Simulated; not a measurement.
# Slab bands of 1T-BiTeI, single, part 2 of 3

Wanted: the bands of 1T-BiTeI, single, and its levels against the vacuum.

Plane-wave DFT, PBE-D3(BJ), built-in PAW (the session's first sound run).

So far. Step 2 (Relaxation): The lattice constant a goes from 4.377 to 4.339 Å.

**3. Bands and layer weights**

This step: plane-wave DFT, PBE, built-in PAW.

The bands of the relaxed layer, with projections on the atoms.

The cell differs from the one that the last finished run ended in (c 37.426 → 20.818 Å).

File input.yaml:

```yaml
crystal:
  lattice:
    - [4.339165517, 0.0, 0.0]
    - [-2.1695827585, 3.7578275689, 0.0]
    - [0.0, 0.0, 20.818479969]
  atoms:
    - { symbol: I, position: [0.6666666667, 0.3333333333, 0.4082910958] }
    - { symbol: Bi, position: [0.0, 0.0, 0.5084334865] }
    - { symbol: Te, position: [0.3333333333, 0.6666666667, 0.5917089042] }
kpoints:
  mp_grid: { grid: [12, 12, 1] }
  band_path:
    path: [[0, 0, 0], [0.5, 0, 0], [0.33333333, 0.33333333, 0], [0, 0, 0]]
    npoints: 24
hamiltonian:
  xc: pbe
scf:
  occupations: { method: fermi_dirac, width: 0.05 }
  convergence: { dr2_threshold: 1.0e-09 }
efield:
  axis: 3
  dipole_correction: true
  ramp_position: 0.97
  ramp_width: 0.06
output:
  fatbands: true
  dos: { projected: true, e_range: [-8, 5] }
  write_potential: true
  write_density: true
  volumetric_format: npy
  elf: true
```

On the command line:

```
dft run input.yaml --threads 2 --pin off --max-ram 3072MiB --backend cpu --events-out ev --progress --plain --runs-dir out
```

Numbers of over 12 decimals in the logs are rounded to 6 here.

The program printed:

```text
[...]
Crystal: 3 atoms, lattice volume = 339.463 Å³
Basis set: ecut = 420 eV, 6675 PW (Γ)
Bands: 29, of which v1, the nominal top of the filled ones, is band 24 counted from 1 (23 counted from 0)
Symmetry: 6 space group operations
[...]
k-points: 19 of 144 (time reversal used)
[...]
SCF iter   1: F=—  HF=-26890.521082 eV  |F-HF|=—  |Δ(HF+E_count)|=         —  Δρ=1.39e-3  dr2=9.96e-2  ethr=1.77e-3  p=0.075 e·Å  D=4.01e-2 V/Å  ΔV_dip=-0.83 eV  dr2_dipole=3.67e-2  V_vac-E_F(+/−)=4.42/5.26 eV  ⟨swp⟩=10.3  Hψ=3190  notcnv=0
efield: sawtooth ramp at fractional position 0.9700 (set: `efield.ramp_position`, or a place that a band, a saddle search or an elastic batch's reference lends), width 0.0600; the density the first Hamiltonian is built on has a dipole p = 0.075 e·Å; the dipole correction subtracts the counter field D = 4.01e-2 V/Å, which shifts the + side's vacuum level by -0.83 eV against the − side's; the planar-averaged density in the ramp window peaks in size at 5.1e-6 e/Å³
[...]
SCF iter   2: F=—  HF=-26890.568119 eV  |F-HF|=—  |Δ(HF+E_count)|=   4.70e-2  Δρ=3.56e-3  dr2=5.32e-1  ethr=2.07e-4  p=-0.024 e·Å  D=-1.27e-2 V/Å  ΔV_dip=0.26 eV  dr2_dipole=1.65e-1  V_vac-E_F(+/−)=4.96/4.70 eV  ⟨swp⟩=4.7  Hψ=1183  notcnv=0  defer=13  recentre
[...]
SCF iter  10: F=-26890.512498 eV  HF=-26890.512498 eV  |F-HF|=1.82e-10  |Δ(HF+E_count)|=  6.69e-10  Δρ=1.97e-7  dr2=2.54e-10  ethr=2.08e-12  p=0.033 e·Å  D=1.77e-2 V/Å  ΔV_dip=-0.37 eV  dr2_dipole=8.92e-15  V_vac-E_F(+/−)=4.67/5.04 eV  ⟨swp⟩=10.4  Hψ=2201  notcnv=0
SCF 1 converged in 10 iterations: F = -26890.512498 eV  dr2 = 2.54e-10
[...]
NSCF: frozen V_eff on 73 k-points
efield: sawtooth ramp at fractional position 0.9700 (kept from the solve that this one continues, or follows in the run), width 0.0600; the density the first Hamiltonian is built on has a dipole p = 0.033 e·Å; the dipole correction subtracts the counter field D = 1.77e-2 V/Å, which shifts the + side's vacuum level by -0.37 eV against the − side's; the planar-averaged density in the ramp window peaks in size at 4.6e-6 e/Å³
[...]
SCF converged after 10 iterations
Free energy (F): -26890.512498 eV
[...]
Internal energy: -26890.512498 eV  (E = F + TS)
E sigma→0 (E₀):  -26890.512498 eV
Fermi energy:    -0.651574 eV
Dipole field:    D = 0.017746 V/Å  (p = 0.033292 e·Å, saw-weighted, corrected)
Work function:   Φ+ = 4.6692 eV   Φ− = 5.0386 eV
Levels:          The Fermi level and band energies are counted from a zero that moves with the ramp; work functions are not
[...]
--- Band table (eV; the first three rows and the last of 19) ---
  k-point 0: bands = [... 20 lower, -2.5442, -1.9930, -1.8994, -1.8994, 0.1025, 0.7580, 0.7580, 3.4821, ... 1 higher]
  k-point 1: bands = [... 20 lower, -2.6736, -2.2740, -1.9073, -1.6451, 0.3662, 0.7958, 0.8685, 3.5902, ... 1 higher]
  k-point 2: bands = [... 20 lower, -2.9620, -2.6572, -1.9611, -1.5710, 0.4896, 1.1234, 1.3184, 3.7901, ... 1 higher]
  k-point 18: bands = [... 20 lower, -4.5738, -2.7932, -2.6589, -2.1218, 1.2786, 1.7627, 2.1465, 5.2930, ... 1 higher]
```

The job ended after 1.7 min (2 threads of Arm Neoverse N1, shared host; peak memory 0.78 GiB).

Reading the cycles: dr2 is the Hartree energy of the density residual (eV), the measure of convergence; HF is the Harris–Foulkes estimate of the energy, which meets the free energy F at convergence.

This step gave:

```
dipole along the normal            : 0.03329 e·Å
gap along the path                 : 1.628 eV
smallest direct gap along the path : 1.993 eV
step between the vacuum levels     : -0.3695 eV
ionisation energy, upper face      : 5.543 eV
electron affinity, upper face      : 3.915 eV
ionisation energy, lower face      : 5.913 eV
gap, the smaller of path and mesh  : 1.628 eV
```

The density of states has structure finer than the step of the table below, so its rows give means over 0.25 eV, whole bins alone (the curve runs from -8 to 2.75 eV). Peaks (eV: height): -4.380: 7.02, -2.200: 10.7, -1.970: 8.20, -1.710: 8.75, 1.900: 7.98, 2.170: 9.73, 2.390: 9.45.

Density of states against energy, zero at the Fermi level of the run, which the smearing sets inside the gap; means over each step:

```csv
energy (eV),density of states (states/eV a cell)
-5.00,0
-4.75,0.514
-4.50,2.77
-4.25,1.94
-4.00,2.37
-3.75,2.47
-3.50,3.72
-3.25,3.36
-3.00,2.72
-2.75,1.92
-2.50,1.44
-2.25,5.19
-2.00,4.15
-1.75,5.05
-1.50,4.93
-1.25,3.26
-1.00,2.14
-0.75,0.0685
-0.50,0
-0.25,0
0.00,0
0.25,0
0.50,0
0.75,0.0359
1.00,0.396
1.25,1.21
1.50,3.67
1.75,3.79
2.00,3.27
2.25,5.98
2.50,4.69
```

Projected DOS per atom over height of the atomic layer and energy from the Fermi level. Layers: I Bi Te from below.

Ten even steps from '_' (0.00 states/eV) to '@' (2.40 states/eV), each cell a mean:
```
..##==
::@@++
..%%--
__..__
______
______
______
..__::
##..%%
@@__%%
##..++
==::::
**==--
----::
::--::
______
______
______
______
______
______
______
```
Columns: height of the atomic layer (Å) from 8.5 to 12.3 (not evenly spaced); rows upwards: energy from the Fermi level (eV) from -7.96 to 2.75.

The electronic bands at the labelled points (eV, zero at the Fermi level of the run, which the smearing sets inside the gap):

```csv
point,band 21,band 22,band 23,band 24,band 25,band 26,band 27,band 28
Γ,-1.89,-1.34,-1.25,-1.25,0.75,1.41,1.41,4.13
halfway,-2.62,-2.07,-1.41,-1.22,1.31,2.03,2.36,4.46
M,-3.11,-2.29,-1.70,-1.61,1.45,2.29,2.32,3.97
halfway,-3.45,-2.13,-2.01,-1.41,1.95,2.19,2.47,4.56
K,-3.92,-2.14,-2.01,-1.47,1.93,2.41,2.80,5.94
halfway,-2.70,-2.05,-1.78,-1.01,1.58,2.07,2.37,4.67
Γ,-1.89,-1.34,-1.25,-1.25,0.75,1.41,1.41,4.13
```

Valence density in the ca plane at fractional y = 0.000, with atoms of Bi within 0.2 Å of it. It is the smooth field of the valence electrons, not physical close to the nuclei.

Values in e/Å³, 6 rows by 16 columns, each cell a mean:
```
0.0 0.0 0.0 0.0 0.0 0.0 0.0 0.1 1.6 3.8 0.3 0.0 0.0 0.0 0.0 0.0
0.0 0.0 0.0 0.0 0.0 0.0 0.1 0.1 0.2 0.4 0.2 0.1 0.0 0.0 0.0 0.0
0.0 0.0 0.0 0.0 0.0 0.0 0.2 0.2 0.1 0.1 0.2 0.2 0.0 0.0 0.0 0.0
0.0 0.0 0.0 0.0 0.0 0.0 0.1 0.2 0.1 0.1 0.2 0.2 0.0 0.0 0.0 0.0
0.0 0.0 0.0 0.0 0.0 0.0 0.1 0.1 0.4 0.9 0.2 0.1 0.0 0.0 0.0 0.0
0.0 0.0 0.0 0.0 0.0 0.0 0.0 0.1 2.2 5.1 0.4 0.0 0.0 0.0 0.0 0.0
```
Columns run along c (16.0 Å, from fractional 0.07 to 0.84 of the cell), rows up along a (4.3 Å). Atoms in or near the plane, at fractional coordinates: Bi at (0.51, 0.00).

ELF in the ca plane at fractional y = 0.000, with atoms of Bi within 0.2 Å of it. It is the smooth field of the valence electrons, not physical close to the nuclei.

Ten even steps from '0' (0.00) to '9' (0.76), each cell a mean:
```
00000000000000014541135310000000000000000000
00000000000011113565554322110000000000000000
00000000002356542345544555432100000000000000
00000000024789975222345788875310000000000000
00000000136899997411246888987420000000000000
00000000146899998411247888987521000000000000
00000000135899996311246788886410000000000000
00000000013578763234445677653200000000000000
00000000000133322455554443321000000000000000
00000000000000013553344321000000000000000000
00000000000000014632235310000000000000000000
```
Columns run along c (16.0 Å, from fractional 0.17 to 0.93 of the cell), rows up along a (4.3 Å). Atoms in or near the plane, at fractional coordinates: Bi at (0.51, 0.00).

Electrostatic potential energy in the ca plane at fractional y = 0.000, with atoms of Bi within 0.2 Å of it. With pseudopotentials it is smooth inside the atoms' cores, unlike the true potential.

Ten even steps from '0' (-38 eV) to '9' (4 eV), each cell a mean:
```
99999999999999999999986100016899999999999999
99999999999999999999987410147899999999999999
99999999999999999999998765678999999999999999
99999999999999999999999988888889999999999999
99999999999999999988899999998888999999999999
99999999999999999988889999998888999999999999
99999999999999999998899999998888999999999999
99999999999999999999999877788999999999999999
99999999999999999999998632368999999999999999
99999999999999999999986200027899999999999999
99999999999999999999985000005899999999999999
```
Columns run along c (16.0 Å, from fractional 0.07 to 0.84 of the cell; values clipped at the 3rd and 97th percentile), rows up along a (4.3 Å). Atoms in or near the plane, at fractional coordinates: Bi at (0.51, 0.00).

The gap is 1.63 eV, with the valence edge 5.54 eV and the conduction edge 3.92 eV under the upper vacuum level. Spin-orbit coupling is still left out here.

**4. With spin-orbit coupling**

This step: plane-wave DFT, PBE, fully relativistic PAW with spin-orbit coupling.

Heavy atoms split their bands by spin-orbit coupling, so the bands are run again with fully relativistic files.

input.yaml, the sections that differ from step 3:

```yaml
hamiltonian:
  xc: pbe
  pseudopotentials: { kind: paw_fr }
magnetization:
  noncollinear: true
  spin_orbit: true
scf:
  occupations: { method: fermi_dirac, width: 0.05 }
  convergence: { dr2_threshold: 1.0e-08 }
output:
  fatbands: true
  write_potential: true
  write_density: true
  volumetric_format: npy
kpoints:
  mp_grid: { grid: [12, 12, 1] }
  band_path:
    path: [[0, 0, 0], [0.5, 0, 0], [0.33333333, 0.33333333, 0], [0, 0, 0]]
    npoints: 14
# crystal, efield: as in step 3
```

The program printed:

```text
[...]
non-collinear run that drives no moment, with spin-orbit: no starting moment large enough to seed its density (crystal.atoms[].spin), no starting occupations that ask for one, no magnetisation constraint and no magnetic field, so the semilocal B_xc is pinned to zero
Crystal: 3 atoms, lattice volume = 339.463 Å³
Basis set: ecut = 420 eV, 6675 PW (Γ)
Bands: 58, of which v1, the nominal top of the filled ones, is band 48 counted from 1 (47 counted from 0)
Symmetry: 6 space group operations + 6 with time reversal
[...]
k-points: 19 of 144 (time reversal used)
Projection manifold: j_resolved (fully-relativistic pseudo-atomic orbitals)
[...]
SCF iter   1: F=—  HF=-26938.100814 eV  |F-HF|=—  |Δ(HF+E_count)|=         —  Δρ=9.32e-3  dr2=7.40e-1  dr2_m=0.00e0 (ungated)  ethr=1.64e-3  |M|=0.00e0 ∫|m|=0.00e0 μB  |m|>n=0.0e0 m-floor=0.0e0 τ_xc=0.0e0  β_m=0.30  p=0.000 e·Å  D=7.87e-7 V/Å  ΔV_dip=-0.00 eV  dr2_dipole=1.31e-2  V_vac-E_F(+/−)=5.22/5.22 eV  ⟨swp⟩=1.5  Hψ=8014  notcnv=0
[...]
spin=Noncollinear: Resta preconditioning applied to the charge; magnetization (m_x, m_y, m_z) channels mix plain (no charge-response kernel on spin).
SCF iter   2: F=—  HF=-26937.959616 eV  |F-HF|=—  |Δ(HF+E_count)|=   1.41e-1  Δρ=5.60e-3  dr2=1.46e-1  dr2_m=0.00e0 (ungated)  ethr=1.54e-3  |M|=0.00e0 ∫|m|=0.00e0 μB  |m|>n=0.0e0 m-floor=0.0e0 τ_xc=0.0e0  β_m=0.40  p=0.036 e·Å  D=1.90e-2 V/Å  ΔV_dip=-0.40 eV  dr2_dipole=4.61e-4  V_vac-E_F(+/−)=5.20/5.59 eV  ⟨swp⟩=3.4  Hψ=2284  notcnv=0  defer=40
[...]
SCF iter  10: F=-26937.947652 eV  HF=-26937.947652 eV  |F-HF|=1.12e-9  |Δ(HF+E_count)|=  6.18e-11  Δρ=4.27e-7  dr2=7.08e-10  dr2_m=0.00e0 (ungated)  ethr=2.08e-11  |M|=0.00e0 ∫|m|=0.00e0 μB  |m|>n=0.0e0 m-floor=0.0e0 τ_xc=0.0e0  p=0.042 e·Å  D=2.24e-2 V/Å  ΔV_dip=-0.47 eV  dr2_dipole=2.96e-11  V_vac-E_F(+/−)=4.93/5.40 eV  ⟨swp⟩=15.2  Hψ=4549  notcnv=0
SCF 1 converged in 10 iterations: F = -26937.947652 eV  dr2 = 7.08e-10
[...]
SCF converged after 10 iterations
Magnetization: |M| = 0.0000 μB,  M = (+0.0000, +0.0000, +0.0000) μB
Absolute magnetization: 0.0000 μB (∫|m|)
  site 0: m = (+0.0000, +0.0000, +0.0000) μB, |m| = 0.0000 μB  (R = 1.34 Å)
  site 1: m = (+0.0000, +0.0000, +0.0000) μB, |m| = 0.0000 μB  (R = 1.26 Å)
  site 2: m = (+0.0000, +0.0000, +0.0000) μB, |m| = 0.0000 μB  (R = 1.26 Å)
Free energy (F): -26937.947652 eV
[...]
Internal energy: -26937.947621 eV  (E = F + TS)
E sigma→0 (E₀):  -26937.947637 eV
Entropy (-TS):   -0.000031 eV (-0.010 meV/atom)
Fermi energy:    -0.981465 eV
Dipole field:    D = 0.022446 V/Å  (p = 0.042108 e·Å, saw-weighted, corrected)
Work function:   Φ+ = 4.9322 eV   Φ− = 5.3995 eV
[...]
--- Band table (eV; the first three rows and the last of 19) ---
  k-point 0: bands = [... 44 lower, -1.7413, -1.7413, -1.5627, -1.5627, -0.6749, -0.6749, 0.8670, 0.8670, ... 6 higher]
  k-point 1: bands = [... 44 lower, -1.8765, -1.8515, -1.5187, -1.4189, -0.5324, -0.3005, 1.0091, 1.1017, ... 6 higher]
  k-point 2: bands = [... 44 lower, -2.0154, -1.9607, -1.4799, -1.4443, -0.0718, -0.0510, 1.3182, 1.3267, ... 6 higher]
  k-point 18: bands = [... 44 lower, -2.7020, -2.6079, -2.0494, -2.0414, 0.7190, 1.0989, 1.5996, 2.1199, ... 6 higher]
```

Elapsed: 7.1 min, on 2 threads; peak memory 1.6 GiB.

This step gave:

```
dipole along the normal            : 0.04211 e·Å
gap along the path                 : 0.6621 eV
smallest direct gap along the path : 0.8332 eV
step between the vacuum levels     : -0.4673 eV
ionisation energy, upper face      : 5.316 eV
electron affinity, upper face      : 4.654 eV
ionisation energy, lower face      : 5.783 eV
gap, the smaller of path and mesh  : 0.6621 eV
```

The electronic bands at the labelled points (eV, zero at the Fermi level of the run, which the smearing sets inside the gap):

```csv
point,band 45,band 46,band 47,band 48,band 49,band 50,band 51,band 52
Γ,-0.76,-0.76,-0.58,-0.58,0.31,0.31,1.85,1.85
halfway,-1.14,-1.11,-0.72,-0.72,1.13,1.27,2.44,2.55
M,-1.41,-1.41,-1.03,-1.03,1.38,1.38,2.65,2.65
halfway,-1.55,-1.50,-1.03,-1.00,1.58,1.87,2.71,2.86
K,-1.72,-1.63,-1.07,-1.06,1.70,2.08,2.58,3.10
halfway,-1.36,-1.30,-0.66,-0.64,1.27,1.53,2.56,2.74
Γ,-0.76,-0.76,-0.58,-0.58,0.31,0.31,1.85,1.85
```

The gap is 0.66 eV, with the valence edge 5.32 eV and the conduction edge 4.65 eV under the upper vacuum level.

**5. Close to the zone centre**

A Rashba splitting shows at small k, so a short path out of the zone centre is sampled finely.

input.yaml: that of step 4 with these lines changed.

```diff
@@ -30,4 +30,2 @@
   mp_grid: { grid: [12, 12, 1] }
-  band_path:
-    path: [[0, 0, 0], [0.5, 0, 0], [0.33333333, 0.33333333, 0], [0, 0, 0]]
-    npoints: 14
+  band_path: { path: [[0, 0, 0], [0.181, 0, 0]], npoints: 30 }
```

The program printed:

```text
[...]
Crystal: 3 atoms, lattice volume = 339.463 Å³
Basis set: ecut = 420 eV, 6675 PW (Γ)
Bands: 58, of which v1, the nominal top of the filled ones, is band 48 counted from 1 (47 counted from 0)
Symmetry: 6 space group operations + 6 with time reversal
[...]
k-points: 19 of 144 (time reversal used)
Projection manifold: j_resolved (fully-relativistic pseudo-atomic orbitals)
[...]
SCF iter  10: F=-26937.947652 eV  HF=-26937.947652 eV  |F-HF|=1.12e-9  |Δ(HF+E_count)|=  6.18e-11  Δρ=4.27e-7  dr2=7.08e-10  dr2_m=0.00e0 (ungated)  ethr=2.08e-11  |M|=0.00e0 ∫|m|=0.00e0 μB  |m|>n=0.0e0 m-floor=0.0e0 τ_xc=0.0e0  p=0.042 e·Å  D=2.24e-2 V/Å  ΔV_dip=-0.47 eV  dr2_dipole=2.96e-11  V_vac-E_F(+/−)=4.93/5.40 eV  ⟨swp⟩=15.2  Hψ=4549  notcnv=0
SCF 1 converged in 10 iterations: F = -26937.947652 eV  dr2 = 7.08e-10
[...]
SCF converged after 10 iterations
Magnetization: |M| = 0.0000 μB,  M = (+0.0000, +0.0000, +0.0000) μB
Absolute magnetization: 0.0000 μB (∫|m|)
  site 0: m = (+0.0000, +0.0000, +0.0000) μB, |m| = 0.0000 μB  (R = 1.34 Å)
  site 1: m = (+0.0000, +0.0000, +0.0000) μB, |m| = 0.0000 μB  (R = 1.26 Å)
  site 2: m = (+0.0000, +0.0000, +0.0000) μB, |m| = 0.0000 μB  (R = 1.26 Å)
Free energy (F): -26937.947652 eV
[...]
Internal energy: -26937.947621 eV  (E = F + TS)
E sigma→0 (E₀):  -26937.947637 eV
Entropy (-TS):   -0.000031 eV (-0.010 meV/atom)
Fermi energy:    -0.981465 eV
Dipole field:    D = 0.022446 V/Å  (p = 0.042108 e·Å, saw-weighted, corrected)
Work function:   Φ+ = 4.9322 eV   Φ− = 5.3995 eV
[...]
--- Band table (eV; the first three rows and the last of 19) ---
  k-point 0: bands = [... 44 lower, -1.7413, -1.7413, -1.5627, -1.5627, -0.6749, -0.6749, 0.8670, 0.8670, ... 6 higher]
  k-point 1: bands = [... 44 lower, -1.8765, -1.8515, -1.5187, -1.4189, -0.5324, -0.3005, 1.0091, 1.1017, ... 6 higher]
  k-point 2: bands = [... 44 lower, -2.0154, -1.9607, -1.4799, -1.4443, -0.0718, -0.0510, 1.3182, 1.3267, ... 6 higher]
  k-point 18: bands = [... 44 lower, -2.7020, -2.6079, -2.0494, -2.0414, 0.7190, 1.0989, 1.5996, 2.1199, ... 6 higher]
```

Run time: 5.6 min. Hardware: 2 threads; peak memory 1.6 GiB.

Numbers from this step:

| Property | Result |
| --- | --- |
| gap along the path | 0.6762 eV |
| smallest direct gap along the path | 0.8315 eV |
| ionisation energy, upper face | 5.338 eV |
| electron affinity, upper face | 4.662 eV |
| ionisation energy, lower face | 5.806 eV |
| gap, the smaller of path and mesh | 0.6762 eV |

Electronic bands along the path, in eV, zero at the Fermi level of the run, which the smearing sets inside the gap:

```csv
point,band 45,band 46,band 47,band 48,band 49,band 50,band 51,band 52
Γ,-0.76,-0.76,-0.58,-0.58,0.31,0.31,1.85,1.85
halfway,-0.90,-0.89,-0.53,-0.43,0.49,0.71,2.02,2.11
end,-1.05,-1.00,-0.52,-0.50,0.97,0.98,2.32,2.36
```

The levels on this short path go into the next step.

**6. Spin splitting**

This step: plane-wave DFT, PBE, fully relativistic PAW with spin-orbit coupling; spin splitting near the zone centre.

Levels that meet at the zone centre are followed outwards; a split that grows in proportion to k gives the Rashba parameter as ΔE/2k.

Numbers from this step:

```
largest split over 2k that stays linear in k : 2.315 eV Å
```

(Part 2 of 3 ends here.)

[Logs are printed without paths, hosts, clocks, repeated set-up lines and the standing remarks that a program may print on its own settings, such as how far it seeks lower states.]

[Hosts, paths, dates, database ids (printed as entryN), source tags and the programs' standing remarks are cut or masked in the printed files.]

[Maps of the electrostatic potential energy from the program leave out the sawtooth potential of an applied field or a dipole correction, so their vacuum need not be flat; planar profiles and work functions include it.]

[The density of states shown here was stored with 400 of the rows of the run's finer table, so its peaks can read low, often by over a quarter, or be missed, and its means over a window can be off by a tenth or more.]
